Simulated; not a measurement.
**The 2H-MoSe2 bilayer (2H stacking) under a gate**

Wanted: Fermi level and gate voltage of the 2H-MoSe2 bilayer (2H stacking) as it is charged.

Calculated with an electronic-structure code; plane-wave DFT, PBE-D3(BJ), built-in PAW.

## Step 1: Starting point

The cell holds 6 atoms: 4 Se and 2 Mo. Its edges and angles: a = 3.320 Å, b = 3.320 Å, c = 51.362 Å, α = 90.0°, β = 90.0°, γ = 120.0°. Regions: layer 1: 2H-MoSe2, 3 atoms (2 Se and 1 Mo); layer 2: 2H-MoSe2, 3 atoms (2 Se and 1 Mo). Vacuum lies along c.

## Step 2: Relaxing the slab

The starting cell is a guess, so the in-plane lattice and the atoms are relaxed first, with the slab cut off from its images along the normal.

Contents of input.yaml:

```yaml
crystal:
  lattice:
    - [3.32, 0.0, 0.0]
    - [-1.66, 2.8752043406, 0.0]
    - [0.0, 0.0, 51.362127347]
  atoms:
    - { symbol: Se, position: [0.3333333333, 0.6666666667, 0.4010737301] }
    - { symbol: Mo, position: [0.0, 0.0, 0.4354479262] }
    - { symbol: Se, position: [0.3333333333, 0.6666666667, 0.4698221222] }
    - { symbol: Se, position: [0.0, 0.0, 0.5301778778] }
    - { symbol: Mo, position: [0.3333333333, 0.6666666667, 0.5645520738] }
    - { symbol: Se, position: [0.0, 0.0, 0.5989262699] }
  periodic: [true, true, false]
kpoints:
  mp_grid: { grid: [12, 12, 1] }
hamiltonian:
  xc: pbe
  dispersion: d3bj
scf:
  occupations: { method: fermi_dirac, width: 0.05 }
  convergence: { dr2_threshold: 1.0e-09 }
relax:
  f_tol: 0.004
  max_steps: 90
  cell: {}
output:
  write_potential: true
  write_density: true
  volumetric_format: npy
```

Started as:

```console
$ dft run input.yaml --threads 4 --pin off --max-ram 16384MiB --backend cpu --events-out ev --progress --plain --runs-dir out
```

Numbers of over 12 decimals in the logs are rounded to 6 here.

Log:

```text
Warning: relax.cell: scf.convergence.dr2_threshold = 1e-9 eV is looser than the 1.4759734435e-10 eV advised for a relaxation that steers and ends on the stress (1e-10 eV for each atom of the cell: 6, times the square of relax.cell.stress_2d_tol = 0.05 N/m over 20.2 Å (the atoms' height at the walk's start and 5 Å past either face), 2.480e-2 GPa, over a crystal's default 0.05). What an SCF threshold leaves in a stress goes as its square root, and in the free energy as the threshold itself, and one threshold admits the most on a small cell: [figures from the program's tests cut] Set scf.convergence.dr2_threshold to 1.4759734435e-10 eV or tighter. [rest of the remark cut]
Engine: dft, aarch64-unknown-linux-gnu
Pseudopotentials: kind: paw
Pseudopotential: Se, paw, valence charge 16, recommended cutoff 420 eV (normal), Se.paw
Pseudopotential: Mo, paw, valence charge 14, recommended cutoff 420 eV (normal), Mo.paw
Functional definition: PBE
  parameter kappa = 0.804
  parameter beta = 0.066725
  exchange = pbe_x(kappa = kappa, mu = beta*pi^2/3)
  correlation = pbe_c(beta = beta)
Crystal: 6 atoms, lattice volume = 490.286 Å³
Basis set: ecut = 420 eV, 9735 PW (Γ), exchange–correlation on 48×48×720 points (8 copies of the dense FFT grid, shifted against one another)
Bands: 56, of which v1, the nominal top of the filled ones, is band 46 counted from 1 (45 counted from 0)
Symmetry: 12 space group operations
Space group: P-3m1 (ITA 164), of the structure as read, at distance tolerance 7.9e-5 Å
k-points: 19 of 144
Non-local potential: Se, projectors of the file, l = 0: 2, l = 1: 2, l = 2: 3, l = 3: 1
Non-local potential: Mo, projectors of the file, l = 0: 3, l = 1: 2, l = 2: 2, l = 3: 1
PAW form: soft (Blöchl's): semilocal exchange-correlation on the pseudo side does not see the compensation charge
PAW one-centre angular grid: Se, 590 points (default); XC on 64 Gauss nodes
PAW one-centre angular grid: Mo, 590 points (default); XC on 64 Gauss nodes
Initial density: superposition of atomic densities (neutral atoms: chi_scale 0, normalization atom), corrected by the library's trained network
Initial wavefunctions: pseudopotential atomic-orbital guess
Functional: x = pbe(κ = 0.804, μ = 0.219515), c = pbe(β = 0.066725)
SCF iter   1: F=—  HF=-31794.479882 eV  |F-HF|=—  |Δ(HF+E_count)|=         —  Δρ=3.06e-3  dr2=1.97e-1  ethr=1.77e-3  ⟨swp⟩=14.8  Hψ=5964  notcnv=0
preconditioner: auto → Resta (q_TF=auto, 2.064 Å⁻¹)  ε∞=2.6  [insulator: Δε(μ)=1.038 eV  Ē_g=7.991 eV  σ=0.050 eV  W_gap=1.00  n_scr=32 (ndim 8)  ℏωp=10.1 eV  f_vac=0.732  D(μ)=0.00/eV (n_scr^D=0)  ε∞_Penn≈2.6  vacuum switching on, ρ_ref=4.6e-3 e/Å³]
SCF iter   2: F=—  HF=-31794.518258 eV  |F-HF|=—  |Δ(HF+E_count)|=   3.84e-2  Δρ=3.80e-3  dr2=6.00e-1  ethr=2.14e-4  ⟨swp⟩=4.2  Hψ=2378  notcnv=0  defer=38  recentre
SCF iter   3: F=—  HF=-31794.471592 eV  |F-HF|=—  |Δ(HF+E_count)|=   4.67e-2  Δρ=1.62e-3  dr2=1.53e-2  ethr=2.14e-4  ⟨swp⟩=3.0  Hψ=1593  notcnv=0  defer=38
SCF iter   4: F=—  HF=-31794.477189 eV  |F-HF|=—  |Δ(HF+E_count)|=   5.60e-3  Δρ=5.62e-4  dr2=6.49e-3  ethr=1.66e-5  ⟨swp⟩=3.1  Hψ=1690  notcnv=0  defer=38
SCF iter   5: F=—  HF=-31794.476880 eV  |F-HF|=—  |Δ(HF+E_count)|=   3.10e-4  Δρ=1.84e-4  dr2=4.36e-4  ethr=7.05e-6  ⟨swp⟩=2.7  Hψ=1304  notcnv=0  defer=38
SCF iter   6: F=—  HF=-31794.476830 eV  |F-HF|=—  |Δ(HF+E_count)|=   4.97e-5  Δρ=7.73e-5  dr2=2.40e-5  ethr=4.74e-7  ⟨swp⟩=3.0  Hψ=1589  notcnv=0  defer=38
SCF iter   7: F=—  HF=-31794.476823 eV  |F-HF|=—  |Δ(HF+E_count)|=   7.02e-6  Δρ=1.66e-5  dr2=1.39e-6  ethr=2.61e-8  ⟨swp⟩=3.2  Hψ=2255  notcnv=0  defer=38
SCF iter   8: F=—  HF=-31794.476688 eV  |F-HF|=—  |Δ(HF+E_count)|=   1.35e-4  Δρ=1.09e-5  dr2=5.41e-7  ethr=1.51e-9  ⟨swp⟩=3.7  Hψ=2393  notcnv=0  defer=38
SCF iter   9: F=—  HF=-31794.476688 eV  |F-HF|=—  |Δ(HF+E_count)|=   3.01e-8  Δρ=2.12e-6  dr2=2.84e-8  ethr=5.88e-10  ⟨swp⟩=2.9  Hψ=2020  notcnv=0  defer=38
SCF iter  10: F=—  HF=-31794.476688 eV  |F-HF|=—  |Δ(HF+E_count)|=   4.64e-8  Δρ=7.95e-7  dr2=4.33e-9  ethr=3.08e-11  ⟨swp⟩=3.1  Hψ=2159  notcnv=0  defer=38
SCF iter  11: F=-31794.476688 eV  HF=-31794.476688 eV  |F-HF|=4.77e-9  |Δ(HF+E_count)|=   1.84e-8  Δρ=1.45e-7  dr2=1.01e-10  ethr=1.09e-12  ⟨swp⟩=12.1  Hψ=7598  notcnv=0
SCF 1 converged in 11 iterations: F = -31794.476688 eV  dr2 = 1.01e-10
  greatest PAW one-centre occupation: 1.000 electrons in one spin orbital (limit 2), on the Se atom at site 3 (counted from 0), in its partial waves of l = 2
relax step   1: F+E_penalty+E_count = -31794.47668794 eV  Δ(F+E_penalty+E_count) = +0.000e0 eV  max|allowed force component| = 1.485e0 eV/Å  Δτ_max = 0.0000 Å  P = -8.831 N/m  Ω = 490.286 Å³  fix = [c, alpha, beta]  reactions: c -0.000 N/m  (11 SCF iters, accepted)
Crystal: 6 atoms, lattice volume = 482.410 Å³
Basis set: ecut = 420 eV, 9579 PW (Γ), exchange–correlation on 48×48×720 points (8 copies of the dense FFT grid, shifted against one another)
Initial density: handed on by an earlier stage of this run
Initial wavefunctions: those handed on with the density
iter 1 solved again at ethr=4.57e-4 eV; its pass at ethr=3.10e-3 eV (dr2=4.20e-1 eV) is discarded
SCF iter   1: F=—  HF=-31794.573532 eV  |F-HF|=—  |Δ(HF+E_count)|=         —  Δρ=7.34e-3  dr2=4.26e-1  ethr=4.57e-4  ⟨swp⟩=2.6  Hψ=6440  notcnv=0
preconditioner: auto → Resta (q_TF=auto, 2.070 Å⁻¹)  ε∞=2.4  [insulator: Δε(μ)=0.884 eV  Ē_g=8.659 eV  σ=0.050 eV  W_gap=1.00  n_scr=32 (ndim 8)  ℏωp=10.1 eV  f_vac=0.741  D(μ)=0.00/eV (n_scr^D=0)  ε∞_Penn≈2.4  vacuum switching on, ρ_ref=5.4e-3 e/Å³]
SCF iter   2: F=—  HF=-31794.563143 eV  |F-HF|=—  |Δ(HF+E_count)|=   1.04e-2  Δρ=5.84e-3  dr2=3.91e-1  ethr=4.57e-4  ⟨swp⟩=3.7  Hψ=1973  notcnv=0
SCF iter   3: F=—  HF=-31794.511516 eV  |F-HF|=—  |Δ(HF+E_count)|=   5.16e-2  Δρ=2.36e-3  dr2=2.42e-2  ethr=4.25e-4  ⟨swp⟩=3.0  Hψ=1831  notcnv=0  defer=38
SCF iter   4: F=—  HF=-31794.508235 eV  |F-HF|=—  |Δ(HF+E_count)|=   3.28e-3  Δρ=4.95e-4  dr2=1.07e-3  ethr=2.63e-5  ⟨swp⟩=3.5  Hψ=1856  notcnv=0  defer=38
SCF iter   5: F=—  HF=-31794.508450 eV  |F-HF|=—  |Δ(HF+E_count)|=   2.15e-4  Δρ=2.22e-4  dr2=1.95e-3  ethr=1.17e-6  ⟨swp⟩=4.3  Hψ=2118  notcnv=0  defer=38
SCF iter   6: F=—  HF=-31794.508299 eV  |F-HF|=—  |Δ(HF+E_count)|=   1.51e-4  Δρ=9.29e-5  dr2=8.61e-5  ethr=1.17e-6  ⟨swp⟩=2.5  Hψ=1369  notcnv=0  defer=38
SCF iter   7: F=—  HF=-31794.508267 eV  |F-HF|=—  |Δ(HF+E_count)|=   3.17e-5  Δρ=2.30e-5  dr2=3.63e-6  ethr=9.36e-8  ⟨swp⟩=3.5  Hψ=1721  notcnv=0  defer=38
[...]
SCF iter   6: F=—  HF=-31794.824790 eV  |F-HF|=—  |Δ(HF+E_count)|=   6.37e-5  Δρ=1.25e-4  dr2=5.60e-5  ethr=5.49e-7  ⟨swp⟩=3.5  Hψ=1995  notcnv=0  defer=25
SCF iter   7: F=—  HF=-31794.824806 eV  |F-HF|=—  |Δ(HF+E_count)|=   1.63e-5  Δρ=2.29e-5  dr2=3.23e-6  ethr=6.09e-8  ⟨swp⟩=3.1  Hψ=2118  notcnv=0  defer=25
SCF iter   8: F=—  HF=-31794.824674 eV  |F-HF|=—  |Δ(HF+E_count)|=   1.32e-4  Δρ=8.82e-6  dr2=7.52e-7  ethr=3.51e-9  ⟨swp⟩=3.1  Hψ=2103  notcnv=0  defer=25
SCF iter   9: F=—  HF=-31794.824674 eV  |F-HF|=—  |Δ(HF+E_count)|=   2.20e-7  Δρ=1.92e-6  dr2=2.50e-8  ethr=8.18e-10  ⟨swp⟩=3.0  Hψ=1657  notcnv=0  defer=25
SCF iter  10: F=—  HF=-31794.824675 eV  |F-HF|=—  |Δ(HF+E_count)|=   4.98e-8  Δρ=4.83e-7  dr2=1.43e-9  ethr=2.72e-11  ⟨swp⟩=3.3  Hψ=2225  notcnv=0  defer=25
SCF iter  11: F=-31794.824675 eV  HF=-31794.824675 eV  |F-HF|=2.91e-10  |Δ(HF+E_count)|=   3.55e-9  Δρ=1.31e-7  dr2=7.49e-11  ethr=1.09e-12  ⟨swp⟩=12.0  Hψ=7672  notcnv=0
SCF 3 converged in 11 iterations: F = -31794.824675 eV  dr2 = 7.49e-11
relax step   3: F+E_penalty+E_count = -31794.82467453 eV  Δ(F+E_penalty+E_count) = -3.165e-1 eV  max|allowed force component| = 2.019e-1 eV/Å  Δτ_max = 0.1920 Å  P = -0.765 N/m  Ω = 478.163 Å³  energy of the carried Pulay correction = +3.739e-4 eV  fix = [c, alpha, beta]  reactions: c -0.000 N/m  (11 SCF iters, accepted)
[...]
relax step   4: F+E_penalty+E_count = -31794.82489916 eV  Δ(F+E_penalty+E_count) = -2.246e-4 eV  max|allowed force component| = 8.407e-2 eV/Å  Δτ_max = 0.1104 Å  P = +0.126 N/m  Ω = 478.149 Å³  energy of the carried Pulay correction = +3.743e-4 eV  fix = [c, alpha, beta]  reactions: c +0.000 N/m  (11 SCF iters, accepted)
[...]
relax step   5: F+E_penalty+E_count = -31794.83053455 eV  Δ(F+E_penalty+E_count) = -5.635e-3 eV  max|allowed force component| = 5.117e-3 eV/Å  Δτ_max = 0.0542 Å  P = +0.047 N/m  Ω = 478.378 Å³  energy of the carried Pulay correction = +3.672e-4 eV  fix = [c, alpha, beta]  reactions: c +0.000 N/m  (10 SCF iters, accepted)
[...]
relax step   6: F+E_penalty+E_count = -31794.83066474 eV  Δ(F+E_penalty+E_count) = -1.302e-4 eV  max|allowed force component| = 2.103e-3 eV/Å  Δτ_max = 0.0091 Å  P = -0.025 N/m  Ω = 478.543 Å³  energy of the carried Pulay correction = +3.620e-4 eV  fix = [c, alpha, beta]  reactions: c -0.000 N/m  (9 SCF iters, accepted)
Initial wavefunctions: pseudopotential atomic-orbital guess (no wavefunctions were taken with the density)
iter 1 solved again at ethr=4.94e-7 eV; its pass at ethr=3.10e-3 eV (dr2=4.54e-4 eV) is discarded
SCF iter   1: F=—  HF=-31794.830414 eV  |F-HF|=—  |Δ(HF+E_count)|=         —  Δρ=1.62e-5  dr2=1.84e-7  ethr=4.94e-7  ⟨swp⟩=6.2  Hψ=10632  notcnv=0
eigensolver tolerance schedule: the retry pair's looser diagonalisation over-reported the residual by 2467.85 of it (diagonalisation noise at 0.65 of the residual, at the tolerance the schedule requests for it); recorded, not acted on — ethr = c·dr2/N_el stays at c = 1.0e-1
preconditioner: auto → Resta (q_TF=auto, 2.073 Å⁻¹)  ε∞=2.5  [insulator: Δε(μ)=1.117 eV  Ē_g=8.446 eV  σ=0.050 eV  W_gap=1.00  n_scr=32 (ndim 8)  ℏωp=10.2 eV  f_vac=0.740  D(μ)=0.00/eV (n_scr^D=0)  ε∞_Penn≈2.5  vacuum switching on, ρ_ref=5.2e-3 e/Å³]
SCF iter   2: F=—  HF=-31794.830268 eV  |F-HF|=—  |Δ(HF+E_count)|=   1.46e-4  Δρ=8.37e-6  dr2=4.99e-8  ethr=2.00e-10  ⟨swp⟩=5.7  Hψ=3659  notcnv=0
SCF iter   3: F=—  HF=-31794.830268 eV  |F-HF|=—  |Δ(HF+E_count)|=   4.54e-8  Δρ=2.32e-6  dr2=2.55e-8  ethr=5.42e-11  ⟨swp⟩=2.8  Hψ=2084  notcnv=0
SCF iter   4: F=—  HF=-31794.830268 eV  |F-HF|=—  |Δ(HF+E_count)|=   3.57e-9  Δρ=1.30e-6  dr2=2.93e-8  ethr=2.77e-11  ⟨swp⟩=3.0  Hψ=1708  notcnv=0
SCF iter   5: F=—  HF=-31794.830268 eV  |F-HF|=—  |Δ(HF+E_count)|=   1.72e-9  Δρ=6.31e-7  dr2=4.75e-9  ethr=2.77e-11  ⟨swp⟩=1.9  Hψ=1304  notcnv=0
SCF iter   6: F=-31794.830268 eV  HF=-31794.830268 eV  |F-HF|=4.73e-10  |Δ(HF+E_count)|=  3.27e-10  Δρ=1.97e-7  dr2=4.95e-10  ethr=1.09e-12  ⟨swp⟩=15.1  Hψ=8725  notcnv=0
SCF 7 converged in 6 iterations: F = -31794.830268 eV  dr2 = 4.95e-10
relax step   7: F+E_penalty+E_count = -31794.83026818 eV  Δ(F+E_penalty+E_count) = +3.966e-4 eV  max|allowed force component| = 2.054e-3 eV/Å  Δτ_max = 0.0000 Å  P = -0.022 N/m  Ω = 478.543 Å³  fix = [c, alpha, beta]  reactions: c -0.000 N/m  stress off target by 2.15e-2 N/m on what of the cell is left free  SCF on the basis re-selected at this cell (its energy is not comparable with the rows above)  (6 SCF iters)
basis re-selected at this cell: Δ(F+E_penalty+E_count) = +3.966e-4 eV, ΔP = +0.004 N/m vs the last step (what re-selecting the basis moved, of the pressure what is left beyond the Pulay correction that the steps carried, after the strain that the cell walked since its last selection, with what the two solves' SCF thresholds leave and, on support functions, any second-order correction that the steps lacked; it is no m [...]
SCF converged after 6 iterations
Free energy (F): -31794.830268 eV
Harris-Foulkes:  -31794.830268 eV  (|F-HF|=4.73e-10)
Internal energy: -31794.830267 eV  (E = F + TS)
E sigma→0 (E₀):  -31794.830268 eV
Entropy (-TS):   -0.000001 eV (-0.000 meV/atom)
Fermi energy:    -4.519752 eV
--- Per-component energies (eV) ---
  E_band       = -3222.803116
  E_kinetic    = 1359.793631
  E_local      = -734514.024433  (includes V_loc(G=0)·N_el)
  E_nonlocal   = -2095.839946
  E_hartree    = 366147.027100
  E_xc         = -786.052538
  E_vxc        = -853.813539  (∫ρ·V_xc dr)
  E_paw        = -14048.301716  (= ΣΔE_a)
  E_vpaw       = 587.020831  (= ΣTr[D̂ρ^β])
  E_aug_tail   = -0.002285  (compensation charges beyond the density's cutoff)
  E_ewald      = 352145.032005
  E_disp       = -2.462086  (pairwise vdW)
  E_smearing   = -0.000001  (= −TS)
  E_closure    = -0.000000  (closes the sum)
  Σ components = -31794.830268   (vs F -31794.830268, Δ=0.00e0)
--- Forces (eV/Å), atoms counted from 1 ---
  atom   1  Se     0.00000000     0.00000000    -0.00142457
  atom   2  Mo    -0.00000000    -0.00000000     0.00162271
  atom   3  Se     0.00000000     0.00000000    -0.00205423
  atom   4  Se    -0.00000000    -0.00000000     0.00205423
  atom   5  Mo     0.00000000     0.00000000    -0.00162271
  atom   6  Se     0.00000000    -0.00000000     0.00142457
  max |Σ_I F_I| component: 1.16e-18 eV/Å
--- 2D stress c σ (N/m, compression-positive) ---
       -0.021544      -0.000000      -0.000000
       -0.000000      -0.021544       0.000000
       -0.000000       0.000000      -0.000000
  P = ½ c Tr σ = -0.0215 N/m
--- Band table (eV; the first three rows and the last of 19) ---
  k-point 0: bands = [... 42 lower, -6.3736, -6.3736, -5.8025, -5.0353, -2.4053, -2.4053, -2.3476, -2.3476, ... 6 higher]
  k-point 1: bands = [... 42 lower, -6.3606, -6.1368, -5.7960, -5.1516, -2.6360, -2.6306, -2.5550, -2.4907, ... 6 higher]
  k-point 2: bands = [... 42 lower, -6.4908, -6.1477, -5.8773, -5.5787, -3.2716, -3.0671, -2.9435, -2.7281, ... 6 higher]
  k-point 18: bands = [... 42 lower, -7.4195, -7.4195, -5.3553, -5.2326, -3.7203, -3.7203, -3.0685, -2.4776, ... 6 higher]
  the weakly bound empty levels are not read free of the cell's end (no_gap_told)
--- Relaxed structure (6 steps of the walk, 6 accepted, 1 SCFs on fresh bases) ---
  F+E_penalty+E_count = -31794.83026818 eV   max|allowed force component| = 2.054e-3 eV/Å   (the final SCF, on the basis selected at the relaxed cell)
  cell:  # Å, volume = 478.5432 Å³
    - [3.279999, 0, 0]
    - [-1.640000, 2.840563, 0]
    - [0, 0, 51.362127347]
  atoms:
    - { symbol: Se, position: [0.333333, 0.666667, 0.405351] }
    - { symbol: Mo, position: [1.068803785565756e-17, -5.088522196306341e-17, 0.437956] }
    - { symbol: Se, position: [0.333333, 0.666667, 0.470558] }
    - { symbol: Se, position: [8.83041098579576e-18, -5.088522196306339e-17, 0.529442] }
    - { symbol: Mo, position: [0.333333, 0.666667, 0.562044] }
    - { symbol: Se, position: [6.803015425176085e-18, -5.088522196306339e-17, 0.594649] }
```

The job ended after 1.8 min (4 threads of Arm Neoverse N1, shared host; peak memory 1.2 GiB; 7 min of CPU time).

Step by step:

```tsv
step	energy less that of the first step (eV)	largest force component (eV/Å)	volume (Å³)
1	0.0000	1.4845	490.29
2	-0.0315	1.7500	482.41
3	-0.3480	0.2019	478.16
4	-0.3482	0.0841	478.15
5	-0.3538	0.0051	478.38
6	-0.3540	0.0021	478.54
7*	-0.3536	0.0021	478.54
```

Relaxation steps marked * repeat the geometry before them on a plane-wave basis chosen anew for their cell, so energy and pressure can jump there.

The run keeps the 12 symmetry operations that it works with, so distortions that break them were not tested.

```tsv
cell as run	before	after	change
a (Å)	3.320	3.280	-1.2 %
b (Å)	3.320	3.280	-1.2 %
```

The atoms that moved most (Å, along periodic axes as changes of fractional coordinates times the final cell, across vacuum about the mean position):

```tsv
atom	dx	dy	dz	length
Se1	0.000	0.000	0.220	0.220
Se6	0.000	0.000	-0.220	0.220
Mo2	0.000	0.000	0.129	0.129
Mo5	0.000	0.000	-0.129	0.129
Se4	0.000	0.000	-0.038	0.038
Se3	0.000	0.000	0.038	0.038
```

Final coordinates:

```xyz
6
Lattice="3.2800 0.0000 0.0000 -1.6400 2.8406 0.0000 0.0000 0.0000 51.3621" Properties=species:S:1:pos:R:3
Se    0.0000    1.8937   20.8197
Mo    0.0000    0.0000   22.4944
Se    0.0000    1.8937   24.1689
Se    0.0000    0.0000   27.1933
Mo    0.0000    1.8937   28.8678
Se    0.0000    0.0000   30.5424
```

The lattice constant a goes from 3.320 to 3.280 Å.

(Continued in part 2 of 3.)

[Logs are printed without paths, hosts, clocks, repeated set-up lines and the standing remarks that a program may print on its own settings, such as how far it seeks lower states.]

[Hosts, paths, dates, database ids (printed as entryN), source tags and the programs' standing remarks are cut or masked in the printed files.]

[Maps of the electrostatic potential energy from the program leave out the sawtooth potential of an applied field or a dipole correction, so their vacuum need not be flat; planar profiles and work functions include it.]
